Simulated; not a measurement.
# Local environments in (110) antiphase boundary in TiNi (600 atoms)

The cell holds 600 atoms: 300 Ni and 300 Ti. Its edges and angles: a = 15.075 Å, b = 21.319 Å, c = 25.583 Å, α = 90.0°, β = 90.0°, γ = 90.0°. It derives from TiNi (CsCl-type). CsCl-type TiNi (a = 3.015 Å); two domains of 3 periods along [110], Ni and Ti exchanged in the upper one; 5 x 5 in-plane cells; not relaxed, displaced by a Gaussian of 0.02 Å. Regions: domain 1, 300 atoms (150 Ni and 150 Ti); domain 2, 300 atoms (150 Ti and 150 Ni).

Method: Kohn-Sham DFT, PBE, PAW (set soft_2), plane waves (cutoff 420 eV, Γ point, fermi-dirac smearing of 0.1 eV, spin polarised, started with 300 parallel moments, ending at 0.0 μB in the cell), at the geometry as built.

The whole cell was solved; only parts of it are printed.

Local excerpt of 34 atoms (numbers count through the whole input) about Ti84, which bears the longest force; x, y, z are measured from there.

```
 atom      x      y      z  distance (Å)  bonds     Fx     Fy  Fz (eV/Å)
 Ti84   0.00   0.00   0.00          0.00     12  -0.18   0.19      -1.17
Ti305   1.48   0.02   2.08          2.55     12   0.16   0.19       0.98
Ni295   1.49  -2.09  -0.03          2.57     12   0.08  -0.05      -0.24
Ni293  -1.50  -2.09  -0.03          2.57     12  -0.07  -0.09      -0.15
Ni145   1.47   2.14  -0.06          2.60     12   0.10   0.05      -0.03
Ti303  -1.52   0.01   2.13          2.61     12   0.05   0.08       0.63
 Ni85   1.50   0.00  -2.17          2.64     14  -0.01   0.02       0.09
Ni143  -1.51   2.17  -0.02          2.64     12   0.03  -0.05      -0.16
 Ni83  -1.54   0.03  -2.18          2.67     14   0.03   0.08       0.05
Ni594   0.02  -2.12   2.06          2.96     12  -0.06  -0.03       0.17
Ti264  -0.03  -2.09  -2.19          3.02     14   0.17  -0.09       0.26
Ni444  -0.02   2.20   2.09          3.03     12   0.02  -0.16       0.14
 Ti86   3.04   0.02  -0.04          3.04     12  -0.16  -0.01      -0.82
 Ti82  -3.05   0.05  -0.01          3.05     12   0.34  -0.06      -1.01
 Ti74   0.00   2.18  -2.17          3.08     14  -0.14  -0.23       0.23
Ni596   3.01  -2.09   2.09          4.22     12   0.05   0.02      -0.02
Ni304  -0.03   0.02   4.23          4.23     14   0.09   0.09       0.03
Ti274   0.00  -4.26  -0.03          4.26     12   0.01   0.05      -0.88
Ti262  -3.04  -2.09  -2.14          4.26     14   0.07   0.01      -0.04
Ni592  -3.02  -2.14   2.12          4.26     12   0.00   0.05      -0.02
Ni446   3.02   2.13   2.13          4.27     12  -0.05   0.08      -0.03
Ni442  -3.03   2.16   2.11          4.27     12   0.09   0.12       0.04
 Ti76   3.01   2.16  -2.18          4.30     14   0.01  -0.03       0.19
Ti266   3.04  -2.13  -2.17          4.30     14  -0.35   0.16       0.03
Ti134  -0.01   4.32  -0.05          4.32     12   0.00  -0.22      -0.71
 Ti34  -0.01   0.03  -4.32          4.32     14  -0.03   0.12      -0.08
 Ti72  -3.07   2.20  -2.19          4.36     14   0.35  -0.27       0.44
Ti515   1.50  -2.09   4.20          4.92     14  -0.01  -0.04       0.12
Ti301  -4.49   0.04   2.10          4.96     12  -0.31  -0.15       0.74
Ti453  -1.48  -4.24   2.10          4.96     12  -0.25   0.07       0.65
Ti513  -1.49  -2.11   4.24          4.96     14  -0.19   0.06      -0.17
Ti455   1.52  -4.24   2.11          4.97     12  -0.06   0.03       0.80
Ni273  -1.53  -4.23  -2.14          4.98     14  -0.01   0.03      -0.08
Ti307   4.52   0.05   2.09          4.98     12   0.00  -0.19       0.93
```

The column of bonds counts only the pairs Ni-Ni within 3.39 Å, Ni-Ti within 2.94 Å, Ti-Ti within 3.39 Å; other neighbours, such as metal atoms beside each other in a compound, aren't counted, and periodic images can show an atom twice.

The surroundings of Ti150, picked at random, nearest first, numbered as they follow in the input and with coordinates relative to it.

```
 atom      x      y      z  distance (Å)  bonds     Fx     Fy  Fz (eV/Å)
Ti150   0.00   0.00   0.00          0.00     12   0.23  -0.12       0.98
 Ni19  -1.43   2.12  -0.02          2.56     12  -0.15   0.14       0.23
 Ni29  -1.48  -0.01   2.11          2.58     14   0.00   0.04       0.03
Ti441   1.54   0.03  -2.07          2.58     12   0.04  -0.19      -1.08
Ti449  -1.46   0.00  -2.15          2.59     12  -0.17  -0.14      -0.62
  Ni9  -1.49  -2.15   0.05          2.61     12  -0.01   0.03       0.06
  Ni1   1.54  -2.13   0.00          2.63     12   0.00   0.04       0.23
 Ni11   1.55   2.13   0.02          2.63     12  -0.06   0.00       0.14
 Ni21   1.56   0.00   2.15          2.65     14  -0.11   0.00      -0.04
Ti148  -2.96   0.01  -0.01          2.96     12  -0.16   0.10       0.79
Ni440   0.03   2.12  -2.12          3.00     12   0.04   0.05      -0.09
Ni390   0.02  -2.14  -2.11          3.00     12   0.00   0.05      -0.10
 Ti20   0.05   2.13   2.15          3.02     14  -0.20   0.04      -0.17
Ti142   3.05   0.02   0.03          3.05     12   0.04  -0.20       0.73
 Ti10   0.05  -2.14   2.17          3.05     14  -0.07   0.15      -0.17
Ni438  -2.99   2.12  -2.13          4.24     12  -0.05   0.03       0.06
  Ti8  -2.99  -2.10   2.16          4.25     14   0.00  -0.25      -0.13
Ni388  -3.02  -2.12  -2.11          4.25     12   0.20  -0.04      -0.10
Ni380  -0.01   0.01  -4.26          4.26     14   0.15  -0.02       0.06
Ti210   0.05   4.27  -0.01          4.27     12  -0.05   0.03       1.01
Ti300   0.02  -4.28   0.03          4.28     12  -0.01   0.14       0.83
Ni432   3.04   2.14  -2.12          4.28     12   0.10  -0.04      -0.10
 Ti12   3.05   2.10   2.16          4.28     14   0.10   0.28      -0.06
 Ti18  -3.01   2.15   2.17          4.28     14   0.19  -0.17      -0.22
Ni382   3.07  -2.13  -2.11          4.29     12  -0.03   0.04      -0.14
 Ti30   0.02   0.02   4.29          4.29     14   0.09  -0.15      -0.03
  Ti2   3.05  -2.09   2.19          4.30     14  -0.03  -0.31      -0.50
Ti439  -1.49   2.11  -4.22          4.94     14   0.05   0.14      -0.16
  Ni7  -4.47  -2.11   0.00          4.95     12  -0.07  -0.04       0.24
Ti591   1.50  -4.25  -2.09          4.97     12   0.19   0.01      -1.03
Ni219  -1.43  -4.24   2.16          4.97     14  -0.15   0.00      -0.03
 Ni27  -4.48  -0.02   2.16          4.97     14  -0.04   0.07      -0.12
Ti501   1.55   4.23  -2.11          4.97     12  -0.05   0.12      -0.91
Ti509  -1.47   4.25  -2.14          4.98     12  -0.05   0.06      -0.52
```

The column of bonds counts only the pairs Ni-Ni within 3.39 Å, Ni-Ti within 2.94 Å, Ti-Ti within 3.39 Å; other neighbours, such as metal atoms beside each other in a compound, aren't counted, and periodic images can show an atom twice.

Neighbours are counted within 3.39 Å (Ni-Ni), 2.94 Å (Ni-Ti), 3.39 Å (Ti-Ti), cutoffs set anew for this text.

Length of the force by element and coordination:

```
element  coordination  atoms  mean length of the force (eV/Å)  spread   least   most
     Ni           all    300                            0.125  0.0579  0.0165  0.357
     Ni            12    100                            0.165  0.0665  0.0165  0.357
     Ni            14    200                            0.105  0.0402  0.0304  0.243
     Ti           all    300                            0.448    0.28  0.0329   1.20
     Ti            12    100                            0.784   0.189   0.281   1.20
     Ti            14    200                            0.280   0.122  0.0329  0.651
```

In the spin-polarised runs the search for a state of lower energy was switched off. The run was spin polarised, started with 300 parallel moments, ending at 0.0 μB in the cell; the starting moments vanished. Only the Γ point is sampled, in a cell whose shortest periodic width is 15 Å, which is coarse for a cell with partly filled levels.

Cost of the run (SCF and DOS, PBE, spin-polarised, TiNi, 600 atoms, k-mesh 1×1×1, cutoff 420 eV): 2.6 min of wall time on 1 × NVIDIA GB200 with 32 threads of Arm Neoverse V2, shared host.

[Logs are printed without paths, hosts, clocks, repeated set-up lines and the standing remarks that a program may print on its own settings, such as how far it seeks lower states.]

[Hosts, paths, dates, database ids (printed as entryN), source tags and the programs' standing remarks are cut or masked in the printed files.]
